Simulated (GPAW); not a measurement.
Records of electronic-structure calculations.

**A carbon nanotube (4, 4); a Ti atom over a ring: transmission at several levels**

The cell holds 193 atoms: 192 C and 1 Ti. Its edges and angles: a = 13.424 Å, b = 13.424 Å, c = 29.514 Å, α = 90.0°, β = 90.0°, γ = 90.0°. Regions: left lead, 80 atoms (80 C); channel, 33 atoms (32 C and 1 Ti); right lead, 80 atoms (80 C). Vacuum lies along a and b. The structure is stacked along c, and the current runs across the ab planes.

- method: GPAW LCAO, PAW setups; Landauer transmission from Green's functions with principal layers (ASE), zero bias (and 1 further level or step)
- program: GPAW 26.7.0
- settings of one run: szp(dzp) basis, PBE, grid spacing 0.2 Å, smearing width 0.1 eV, energies (-2, 2, 0.05) eV, broadening 0.0001 eV, 1×1×3 SCF mesh, 15 k-points along the leads, period 7.37854 Å, temperature 300 K, bias (0.1, 0.2, 0.5, 1, 1.5, 2) V, collinear spin, repeats 2, starting moments on C, summing to 1.5 μB
- cost: 4 runs, 6.6 h in all on 1 thread of Arm Neoverse V1, shared host (the runs of this entry)
- notes: The geometry was built from estimated bond lengths and not relaxed, so the numbers describe this model structure. The currents use the zero-bias T(E) throughout, which holds only while the bias is small against the distance to the nearest feature. One magnetic start was tried; another order may lie lower.
- conductance: 1.54 G₀
- transmission at the Fermi level, mean of the spins: 1.55
- thermopower: 9.40 μV/K

In the szp basis the junction conducts 1.54 G₀ at 300 K, with T = 1.55 as the mean of the two spins at the Fermi level; the sz basis reaches that conductance within 10 %. The positive thermopower says that the thermally weighted transmission is larger below the Fermi level, as for hole-like transport.

[Hosts, paths, dates, database ids (printed as entryN), source tags and the programs' standing remarks are cut or masked in the printed files.]
